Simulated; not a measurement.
**C on Ca(100): change of the work function**

Wanted: Δφ(θ) for C/Ca(100), starting from the bridge site.

Method: plane-wave DFT, PBE, built-in PAW.

Most raw output is cut from this account.

In doubt: Bader basins on short bonds can need a finer grid (steps 3, 4), which would bear on Bader charges.

### 1. Starting point

The cell holds 4 atoms: 4 Ca. Its edges and angles: a = 3.946 Å, b = 3.946 Å, c = 26.370 Å, α = 90.0°, β = 90.0°, γ = 90.0°. Vacuum lies along c.

### 2. The clean slab

The bare slab comes first, as the zero from which every change is counted. The two lowest layers are held at bulk places and the upper ones relax. The dipole correction removes the false field that a one-sided slab makes across the periodic vacuum, so each face gets a flat vacuum level of its own.

Input file input.yaml:

```yaml
crystal:
  lattice:
    - [3.945655839, 0.0, 0.0]
    - [0.0, 3.945655839, 0.0]
    - [0.0, 0.0, 26.37]
  atoms:
    - { symbol: Ca, position: [0.5, 0.5, 0.3412969283] }
    - { symbol: Ca, position: [0.0, 0.0, 0.4470989761] }
    - { symbol: Ca, position: [0.5, 0.5, 0.5529010239] }
    - { symbol: Ca, position: [0.0, 0.0, 0.6587030717] }
kpoints:
  mp_grid: { grid: [8, 8, 1] }
hamiltonian:
  xc: pbe
scf:
  occupations: { method: fermi_dirac, width: 0.1 }
  convergence: { dr2_threshold: 1.0e-08 }
efield:
  axis: 3
  dipole_correction: true
  ramp_position: 0.97
  ramp_width: 0.06
relax:
  f_tol: 0.02
  max_steps: 60
  constraints: [{ sites: [0, 1] }]
output:
  write_potential: true
  write_density: true
  volumetric_format: npy
```

The run is started by

```sh
> dft run input.yaml --threads 8 --pin off --max-ram 12288MiB --backend cpu --events-out ev --progress --plain --runs-dir out
```

It took 12 s on 8 threads of Intel Xeon Platinum 8259CL at 2.50GHz (Skylake/Cascade Lake), shared host; peak memory 0.92 GiB.

Step by step:

| step | energy less that of the first step (eV) | largest force component (eV/Å) |
| --- | --- | --- |
| 1 | 0.0000 | 0.1343 |
| 2 | -0.0082 | 0.0794 |
| 3 | -0.0121 | 0.0115 |

The run keeps the 8 symmetry operations that it works with, so distortions that break them were not tested.

The atoms that moved most (Å):

| atom | dx | dy | dz | length |
| --- | --- | --- | --- | --- |
| Ca4 | 0.000 | 0.000 | -0.227 | 0.227 |
| Ca3 | 0.000 | 0.000 | -0.076 | 0.076 |

Numbers from this step:

- energy at zero smearing: -7266.5437 eV
- work function, upper face: 2.748 eV
- work function, lower face: 2.776 eV
- dipole along the normal: 0.002415 e·Å
- step between the vacuum levels: -0.02808 eV

Running mean over 2.79 Å of the planar mean; the ramp of the sawtooth is left out. Table of electron's electrostatic potential energy less the Fermi level by z:

| z (Å) | electron's electrostatic potential energy less the Fermi level (eV) |
| --- | --- |
| 3.5 | 2.77 |
| 4.0 | 2.77 |
| 4.5 | 2.76 |
| 5.0 | 2.74 |
| 5.5 | 2.68 |
| 6.0 | 2.54 |
| 6.5 | 2.21 |
| 7.0 | 1.45 |
| 7.5 | -0.0980 |
| 8.0 | -1.84 |
| 8.5 | -2.78 |
| 9.0 | -3.02 |
| 9.5 | -2.98 |
| 10.0 | -2.89 |
| 10.5 | -2.81 |
| 11.0 | -2.77 |
| 11.5 | -2.77 |
| 12.0 | -2.82 |
| 12.5 | -2.93 |
| 13.0 | -3.05 |
| 13.5 | -3.00 |
| 14.0 | -2.86 |
| 14.5 | -2.82 |
| 15.0 | -2.94 |
| 15.5 | -3.23 |
| 16.0 | -3.36 |
| 16.5 | -3.20 |
| 17.0 | -3.08 |
| 17.5 | -2.89 |
| 18.0 | -2.20 |
| 18.5 | -0.626 |
| 19.0 | 1.08 |
| 19.5 | 2.04 |
| 20.0 | 2.44 |
| 20.5 | 2.62 |
| 21.0 | 2.70 |
| 21.5 | 2.73 |
| 22.0 | 2.74 |
| 22.5 | 2.75 |
| 23.0 | 2.75 |

The relaxation took 3 steps and lowered the energy by 0.012 eV; the largest force on the free atoms ends at 0.011 eV/Å.

The work function of the upper face is 2.75 eV.

### 3. Adsorbate added, k-mesh 3×3×1, coverage 0.111 ML

System of this step: Ca36C (C/Ca(100)). The cell holds 37 atoms: 36 Ca and 1 C. Cell: a = 11.837 Å, b = 11.837 Å, c = 27.711 Å, α = 90.0°, β = 90.0°, γ = 90.0°. Vacuum lies along c.

The clean slab as it ended is repeated in the plane and the adsorbate is set on one face; the cell's size fixes the coverage, and the k-mesh shrinks with it to keep the sampling density about even. Adsorbate and upper layers relax, since the dipole depends on the height.

Input file input.yaml:

```yaml
crystal:
  lattice:
    - [11.836967517, 0.0, 0.0]
    - [0.0, 11.836967517, 0.0]
    - [0.0, 0.0, 27.7111661143]
  atoms:
    - { symbol: Ca, position: [0.1666666667, 0.1666666667, 0.3247788261] }
    - { symbol: Ca, position: [0.0, 0.0, 0.4254602622] }
    - { symbol: Ca, position: [0.1666666667, 0.1666666667, 0.5233818496] }
    - { symbol: Ca, position: [0.0, 0.0, 0.6186406382] }
    - { symbol: Ca, position: [0.1666666667, 0.5, 0.3247788261] }
    - { symbol: Ca, position: [0.0, 0.3333333333, 0.4254602622] }
    - { symbol: Ca, position: [0.1666666667, 0.5, 0.5233818496] }
    - { symbol: Ca, position: [0.0, 0.3333333333, 0.6186406382] }
[... 25 atom lines left out ...]
    - { symbol: Ca, position: [0.6666666667, 0.6666666667, 0.4254602622] }
    - { symbol: Ca, position: [0.8333333333, 0.8333333333, 0.5233818496] }
    - { symbol: Ca, position: [0.6666666667, 0.6666666667, 0.6186406382] }
    - { symbol: C, position: [0.1666666667, 0.0, 0.6752211739] }
kpoints:
  mp_grid: { grid: [3, 3, 1] }
hamiltonian:
  xc: pbe
scf:
  occupations: { method: fermi_dirac, width: 0.1 }
  convergence: { dr2_threshold: 1.0e-08 }
efield:
  axis: 3
  dipole_correction: true
  ramp_position: 0.97
  ramp_width: 0.06
relax:
  f_tol: 0.02
  max_steps: 60
  constraints:
    - { sites: [0, 1, 4, 5, 8, 9, 12, 13, 16, 17, 20, 21, 24, 25, 28, 29, 32, 33] }
output:
  bader: true
  write_potential: true
  write_density: true
  volumetric_format: npy
```

Run time: 32 min. Hardware: 8 threads; peak memory 11 GiB.

The steps of the relaxation:

| step | energy less that of the first step (eV) | largest force component (eV/Å) |
| --- | --- | --- |
| 1 | 0.0000 | 1.5016 |
| 2 | -0.3426 | 0.7722 |
| 3 | -0.4904 | 0.4277 |
| 4 | -0.6262 | 0.5081 |
| 5 | -0.7733 | 0.6318 |
| 6 | -0.9544 | 0.8208 |
| 7 | -1.1883 | 1.0737 |
| 8 | -1.4850 | 1.3545 |
| 9 | -1.8429 | 1.5634 |
| 10 | -2.2490 | 1.5297 |
| 11 | -2.6020 | 1.0540 |
| 12 | -2.7751 | 0.7320 |
| 13 | -2.8964 | 0.3399 |
| 14 | -2.9522 | 0.0867 |
| 15 | -2.9592 | 0.0728 |
| 16 | -2.9604 | 0.1267 |
| 17 | -2.9619 | 0.0170 |

Forces are held to the 4 operations that the run works with; a distortion that breaks them can't arise in this run.

The atoms that moved most (Å):

| atom | dx | dy | dz | length |
| --- | --- | --- | --- | --- |
| C37 | 0.000 | 0.000 | -2.723 | 2.723 |
| Ca3 | 0.000 | -0.069 | 0.132 | 0.149 |
| Ca11 | 0.000 | 0.069 | 0.132 | 0.149 |
| Ca12 | -0.038 | -0.057 | 0.082 | 0.106 |
| Ca24 | 0.038 | -0.057 | 0.082 | 0.106 |
| Ca8 | -0.038 | 0.057 | 0.082 | 0.106 |
| Ca20 | 0.038 | 0.057 | 0.082 | 0.106 |
| Ca16 | -0.051 | 0.000 | 0.086 | 0.100 |

The relaxed structure:

```xyz
37
Lattice="11.8370 0.0000 0.0000 0.0000 11.8370 0.0000 0.0000 0.0000 27.7112" Properties=species:S:1:pos:R:3
Ca    1.9728    1.9728    9.0000
Ca    0.0000    0.0000   11.7900
Ca    1.9728    1.9041   14.6359
Ca    0.0509    0.0000   17.2290
Ca    1.9728    5.9185    9.0000
Ca    0.0000    3.9457   11.7900
Ca    1.9728    5.9185   14.5492
Ca   -0.0377    4.0022   17.2249
Ca    1.9728    9.8641    9.0000
Ca    0.0000    7.8913   11.7900
Ca    1.9728    9.9329   14.6359
Ca   -0.0377    7.8348   17.2249
Ca    5.9185    1.9728    9.0000
Ca    3.9457    0.0000   11.7900
Ca    5.9529    1.9915   14.5245
Ca    3.8947    0.0000   17.2290
Ca    5.9185    5.9185    9.0000
Ca    3.9457    3.9457   11.7900
Ca    5.9246    5.9185   14.5282
Ca    3.9833    4.0022   17.2249
Ca    5.9185    9.8641    9.0000
Ca    3.9457    7.8913   11.7900
Ca    5.9529    9.8455   14.5245
Ca    3.9833    7.8348   17.2249
Ca    9.8641    1.9728    9.0000
Ca    7.8913    0.0000   11.7900
Ca    9.8297    1.9915   14.5245
Ca    7.8913    0.0000   17.1999
Ca    9.8641    5.9185    9.0000
Ca    7.8913    3.9457   11.7900
Ca    9.8580    5.9185   14.5282
Ca    7.8913    3.9541   17.2039
Ca    9.8641    9.8641    9.0000
Ca    7.8913    7.8913   11.7900
Ca    9.8297    9.8455   14.5245
Ca    7.8913    7.8829   17.2039
C     1.9728    0.0000   15.9881
```

This step gave:

| Item | Value |
| --- | --- |
| energy at zero smearing | -65648.3484 eV |
| work function, upper face | 2.752 eV |
| work function, lower face | 2.787 eV |
| dipole along the normal | 0.02709 e·Å |
| step between the vacuum levels | -0.03498 eV |

Running mean over 2.79 Å of the planar mean; the ramp of the sawtooth is left out. The electron's electrostatic potential energy less the Fermi level by z:

z (Å), electron's electrostatic potential energy less the Fermi level (eV) and a bar from the least value:
```
        4       2.78 ##############################
        5       2.75 ##############################
        6       2.55 #############################
        7       1.46 ########################
        8      -1.83 #######
        9      -3.00 ##
       10      -2.88 ##
       11      -2.77 ###
       12      -2.80 ###
       13      -2.89 ##
       14      -2.78 ###
       15      -2.95 ##
       16      -3.32 
       17      -3.12 #
       18      -2.31 #####
       19       0.87 #####################
       20       2.40 ############################
       21       2.69 ##############################
       22       2.74 ##############################
       23       2.75 ##############################
       24       2.75 ##############################
```

The relaxation took 17 steps and lowered the energy by 3.0 eV; the largest force on the free atoms ends at 0.017 eV/Å.

The covered face has 2.75 eV, +0.00 eV against the clean one; the bare back face has moved by +0.01 eV, a measure of how thin the slab is. The added atoms end 1.2 Å under the highest substrate atom on average, so this is no overlayer any more.

### 4. The covered slab, k-mesh 4×4×1, coverage 0.25 ML

System of this step: Ca16C (C/Ca(100)). The cell holds 17 atoms: 16 Ca and 1 C. Cell: a = 7.891 Å, b = 7.891 Å, c = 27.711 Å, α = 90.0°, β = 90.0°, γ = 90.0°. Vacuum lies along c.

Another coverage, to see how the dipoles act on each other as their distance changes.

Input file input.yaml:

```yaml
crystal:
  lattice:
    - [7.891311678, 0.0, 0.0]
    - [0.0, 7.891311678, 0.0]
    - [0.0, 0.0, 27.7111661143]
  atoms:
    - { symbol: Ca, position: [0.25, 0.25, 0.3247788261] }
    - { symbol: Ca, position: [0.0, 0.0, 0.4254602622] }
    - { symbol: Ca, position: [0.25, 0.25, 0.5233818496] }
    - { symbol: Ca, position: [0.0, 0.0, 0.6186406382] }
    - { symbol: Ca, position: [0.25, 0.75, 0.3247788261] }
    - { symbol: Ca, position: [0.0, 0.5, 0.4254602622] }
    - { symbol: Ca, position: [0.25, 0.75, 0.5233818496] }
    - { symbol: Ca, position: [0.0, 0.5, 0.6186406382] }
    - { symbol: Ca, position: [0.75, 0.25, 0.3247788261] }
    - { symbol: Ca, position: [0.5, 0.0, 0.4254602622] }
    - { symbol: Ca, position: [0.75, 0.25, 0.5233818496] }
    - { symbol: Ca, position: [0.5, 0.0, 0.6186406382] }
    - { symbol: Ca, position: [0.75, 0.75, 0.3247788261] }
    - { symbol: Ca, position: [0.5, 0.5, 0.4254602622] }
    - { symbol: Ca, position: [0.75, 0.75, 0.5233818496] }
    - { symbol: Ca, position: [0.5, 0.5, 0.6186406382] }
    - { symbol: C, position: [0.25, 0.0, 0.6752211739] }
kpoints:
  mp_grid: { grid: [4, 4, 1] }
hamiltonian:
  xc: pbe
scf:
  occupations: { method: fermi_dirac, width: 0.1 }
  convergence: { dr2_threshold: 1.0e-08 }
efield:
  axis: 3
  dipole_correction: true
  ramp_position: 0.97
  ramp_width: 0.06
relax:
  f_tol: 0.02
  max_steps: 60
  constraints: [{ sites: [0, 1, 4, 5, 8, 9, 12, 13] }]
output:
  bader: true
  dos: { projected: true, e_range: [-8, 4] }
  write_potential: true
  write_density: true
  volumetric_format: npy
  elf: true
```

Wall time 9.8 min (8 threads); peak memory 5.9 GiB; 67 min of CPU time.

Step by step:

| step | energy less that of the first step (eV) | largest force component (eV/Å) |
| --- | --- | --- |
| 1 | 0.0000 | 1.5568 |
| 2 | -0.3599 | 0.7758 |
| 3 | -0.5081 | 0.4644 |
| 4 | -0.6261 | 0.4774 |
| 5 | -0.7531 | 0.5832 |
| 6 | -0.9142 | 0.7631 |
| 7 | -1.1242 | 1.0210 |
| 8 | -1.4096 | 1.3336 |
| 9 | -1.7639 | 1.5932 |
| 10 | -2.1823 | 1.6394 |
| 11 | -2.5554 | 1.3107 |
| 12 | -2.7986 | 0.4255 |
| 13 | -2.9305 | 0.1710 |
| 14 | -2.9891 | 0.0890 |
| 15 | -3.0014 | 0.0890 |
| 16 | -3.0021 | 0.0472 |
| 17 | -3.0024 | 0.0017 |

The run keeps the 4 symmetry operations that it works with, so distortions that break them were not tested.

The atoms that moved most (Å):

| atom | dx | dy | dz | length |
| --- | --- | --- | --- | --- |
| C17 | 0.000 | 0.000 | -2.716 | 2.716 |
| Ca7 | 0.000 | 0.069 | 0.142 | 0.158 |
| Ca3 | 0.000 | -0.069 | 0.142 | 0.158 |
| Ca8 | -0.053 | 0.000 | 0.126 | 0.137 |
| Ca16 | 0.053 | 0.000 | 0.126 | 0.137 |
| Ca4 | 0.055 | 0.000 | 0.093 | 0.108 |
| Ca12 | -0.055 | 0.000 | 0.093 | 0.108 |
| Ca11 | 0.000 | 0.034 | 0.015 | 0.038 |

The relaxed structure:

```xyz
17
Lattice="7.8913 0.0000 0.0000 0.0000 7.8913 0.0000 0.0000 0.0000 27.7112" Properties=species:S:1:pos:R:3
Ca    1.9728    1.9728    9.0000
Ca    0.0000    0.0000   11.7900
Ca    1.9728    1.9036   14.6459
Ca    0.0548    0.0000   17.2360
Ca    1.9728    5.9185    9.0000
Ca    0.0000    3.9457   11.7900
Ca    1.9728    5.9877   14.6459
Ca   -0.0530    3.9457   17.2692
Ca    5.9185    1.9728    9.0000
Ca    3.9457    0.0000   11.7900
Ca    5.9185    2.0072   14.5186
Ca    3.8909    0.0000   17.2360
Ca    5.9185    5.9185    9.0000
Ca    3.9457    3.9457   11.7900
Ca    5.9185    5.8841   14.5186
Ca    3.9987    3.9457   17.2692
C     1.9728    0.0000   15.9947
```

Numbers from this step:

| Property | Result |
| --- | --- |
| energy at zero smearing | -29315.6222 eV |
| work function, upper face | 2.735 eV |
| work function, lower face | 2.771 eV |
| dipole along the normal | 0.01242 e·Å |
| step between the vacuum levels | -0.03608 eV |

The density of states has structure finer than the step of the table below, so its rows give means over 0.25 eV, whole bins alone (the curve runs from -8 to 0.54 eV). Peaks (eV: height): -0.690: 46.6, -0.330: 25.6, -0.150: 27.7, 0.090: 46.8, 0.210: 24.0, 0.300: 28.5, 0.450: 45.6.

The density of states by energy, zero at the Fermi level; means over each step:

energy (eV), density of states (states/eV a cell) and a bar:
```
    -4.00        0.0 
    -3.75        0.0 
    -3.50        2.3 ###
    -3.25        3.2 #####
    -3.00        2.6 ####
    -2.75        7.6 ############
    -2.50        2.9 ####
    -2.25        7.4 ###########
    -2.00        7.3 ###########
    -1.75       12.7 ####################
    -1.50       10.0 ###############
    -1.25       15.4 ########################
    -1.00       11.8 ##################
    -0.75       14.9 #######################
    -0.50       12.4 ###################
    -0.25       17.9 ############################
     0.00       18.6 #############################
     0.25       19.4 ##############################
```

Projected DOS per atom over height of the atomic layer and energy from the Fermi level. Layers: Ca4 Ca4 Ca4 C Ca4 from below.

Values in states/eV, 22 rows by 5 columns, each cell a mean:
```
0.15 0.15 0.22 0.58 0.26
0.21 0.26 0.36 0.79 0.34
0.45 0.42 0.45 1.21 0.50
0.68 0.57 0.44 1.88 0.48
0.67 0.67 0.42 2.78 0.40
0.47 0.39 0.38 2.75 0.47
0.50 0.39 0.43 1.23 0.49
0.36 0.39 0.36 0.46 0.31
0.35 0.35 0.33 0.18 0.30
0.10 0.25 0.22 0.06 0.08
0.10 0.21 0.12 0.03 0.03
0.00 0.00 0.00 0.00 0.00
0.00 0.00 0.00 0.00 0.00
0.00 0.00 0.00 0.00 0.00
0.00 0.00 0.00 0.00 0.00
0.00 0.00 0.00 0.00 0.00
0.00 0.00 0.00 0.00 0.00
0.00 0.00 0.00 0.00 0.00
0.00 0.00 0.00 0.00 0.00
0.00 0.00 0.00 0.00 0.00
0.00 0.00 0.00 0.00 0.00
0.00 0.00 0.00 0.00 0.00
```
Columns: height of the atomic layer (Å) from 9 to 17.3 (not evenly spaced); rows upwards: energy from the Fermi level (eV) from -7.96 to 0.545.

Valence density in the ca plane at fractional y = 0.000, with atoms of Ca and C within 0.2 Å of it. It is the smooth field of the valence electrons, not physical close to the nuclei.

Ten steps, logarithmic in the rise over the least value, from '0' (0.0 e/Å³) to '9' (6.3 e/Å³), each cell a mean:
```
00001111124899841111111114799851000000000000
00001111113577531111111112577531000000000000
00001111111233211111111111233210000000000000
00011111111111111111111111111100000000000000
00011111111111111111111111111000000000000000
00011111111111111111111111111000000000000000
00011111111111111111111111111100000000000000
00001111111243211111111111233210000000000000
00001111113577531111111112577531000000000000
00001111124899841111111114799851000000000000
00001111125899852111111125899852000000000000
00001111113788741111111224799741000000000000
00001111112455421111112334566420000000000000
00011111111122111111123555433210000000000000
00011111111111111111235666532100000000000000
00011111111111111111235677532100000000000000
00011111111111111111234666532100000000000000
00011111111122111111123455433210000000000000
00001111112455421111112334566420000000000000
00001111114788741111111224799741000000000000
00001111125899852111111125899852000000000000
```
Columns run along c (16.0 Å, from fractional 0.26 to 0.84 of the cell), rows up along a (7.9 Å). Atoms in or near the plane, at fractional coordinates: Ca at (0.43, 0.00), Ca at (0.62, 0.01), Ca at (0.43, 0.50), Ca at (0.62, 0.49), C at (0.58, 0.25).

ELF in the ca plane at fractional y = 0.000, with atoms of Ca and C within 0.2 Å of it. It is the smooth field of the valence electrons, not physical close to the nuclei.

Values, 11 rows by 16 columns, each cell a mean:
```
0.52 0.67 0.59 0.21 0.80 0.50 0.30 0.43 0.20 0.53 0.78 0.15 0.14 0.06 0.01 0.00
0.54 0.63 0.60 0.28 0.20 0.17 0.53 0.51 0.46 0.17 0.18 0.12 0.21 0.07 0.01 0.00
0.52 0.53 0.54 0.52 0.30 0.47 0.64 0.49 0.62 0.52 0.30 0.37 0.26 0.07 0.01 0.00
0.53 0.61 0.59 0.34 0.13 0.21 0.57 0.51 0.52 0.21 0.12 0.17 0.23 0.07 0.01 0.00
0.52 0.67 0.60 0.19 0.72 0.40 0.35 0.46 0.24 0.42 0.69 0.12 0.15 0.06 0.01 0.00
0.51 0.66 0.57 0.26 0.82 0.60 0.23 0.37 0.21 0.63 0.82 0.22 0.10 0.05 0.01 0.00
0.54 0.68 0.62 0.19 0.54 0.28 0.25 0.42 0.63 0.40 0.55 0.08 0.09 0.04 0.01 0.00
0.55 0.59 0.58 0.42 0.16 0.25 0.31 0.51 0.72 0.65 0.28 0.13 0.12 0.03 0.00 0.00
0.54 0.57 0.57 0.47 0.23 0.33 0.31 0.51 0.65 0.66 0.39 0.18 0.12 0.03 0.00 0.00
0.55 0.67 0.62 0.21 0.37 0.19 0.27 0.45 0.71 0.41 0.38 0.06 0.10 0.04 0.01 0.00
0.52 0.67 0.58 0.25 0.82 0.57 0.22 0.37 0.27 0.60 0.82 0.21 0.10 0.05 0.01 0.00
```
Columns run along c (16.0 Å, from fractional 0.26 to 0.84 of the cell), rows up along a (7.9 Å). Atoms in or near the plane, at fractional coordinates: Ca at (0.43, 0.00), Ca at (0.62, 0.01), Ca at (0.43, 0.50), Ca at (0.62, 0.49), C at (0.58, 0.25).

Electrostatic potential energy in the ca plane at fractional y = 0.000, with atoms of Ca and C within 0.2 Å of it. With pseudopotentials it is smooth inside the atoms' cores, unlike the true potential.

Ten even steps from '0' (-51 eV) to '9' (4 eV), each cell a mean:
```
99999999986200268999999987200268999999999999
99999999998533579999999998644688999999999999
99999999998877889999999999877889999999999999
99999999999999999999999999999999999999999999
99999999999999999999999999999999999999999999
99999999999999999999999999999999999999999999
99999999999999999999999999999999999999999999
99999999998877889999999999877889999999999999
99999999998533579999999998644688999999999999
99999999986100268999999987200268999999999999
99999999986100168999999986100158999999999999
99999999987301378999999997300368999999999999
99999999998755789999999998755688999999999999
99999999999888899999999878888899999999999999
99999999999999999999998413799999999999999999
99999999999999999999998100699999999999999999
99999999999999999999998413899999999999999999
99999999999888899999999878888899999999999999
99999999998755789999999998755688999999999999
99999999987300378999999997300368999999999999
99999999986100168999999986100158999999999999
```
Columns run along c (16.0 Å, from fractional 0.26 to 0.84 of the cell; values clipped at the 3rd and 97th percentile), rows up along a (7.9 Å). Atoms in or near the plane, at fractional coordinates: Ca at (0.43, 0.00), Ca at (0.62, 0.01), Ca at (0.43, 0.50), Ca at (0.62, 0.49), C at (0.58, 0.25).

The relaxation took 17 steps and lowered the energy by 3.0 eV; the largest force on the free atoms ends at 0.0017 eV/Å.

By hand: a sheet of dipoles makes a step −p/(ε₀A) in the electron's potential. With e/ε₀ = 180.95 V·Å, p = 0.01242 e·Å and A = 62.27 Å², that is −180.95 × (0.01242) / 62.27 = -0.036 eV, and the two vacuum levels of the run differ by -0.036 eV.

The covered face has 2.74 eV, -0.01 eV against the clean one; the bare back face has moved by -0.00 eV, a measure of how thin the slab is. The added atoms end 1.3 Å under the highest substrate atom on average, so this is no overlayer any more.

(Part 1 of 2 ends here.)

[Logs are printed without paths, hosts, clocks, repeated set-up lines and the standing remarks that a program may print on its own settings, such as how far it seeks lower states.]

[Hosts, paths, dates, database ids (printed as entryN), source tags and the programs' standing remarks are cut or masked in the printed files.]

[Maps of the electrostatic potential energy from the program leave out the sawtooth potential of an applied field or a dipole correction, so their vacuum need not be flat; planar profiles and work functions include it.]

[The density of states shown here was stored with 400 of the rows of the run's finer table, so its peaks can read low, often by over a quarter, or be missed, and its means over a window can be off by a tenth or more.]
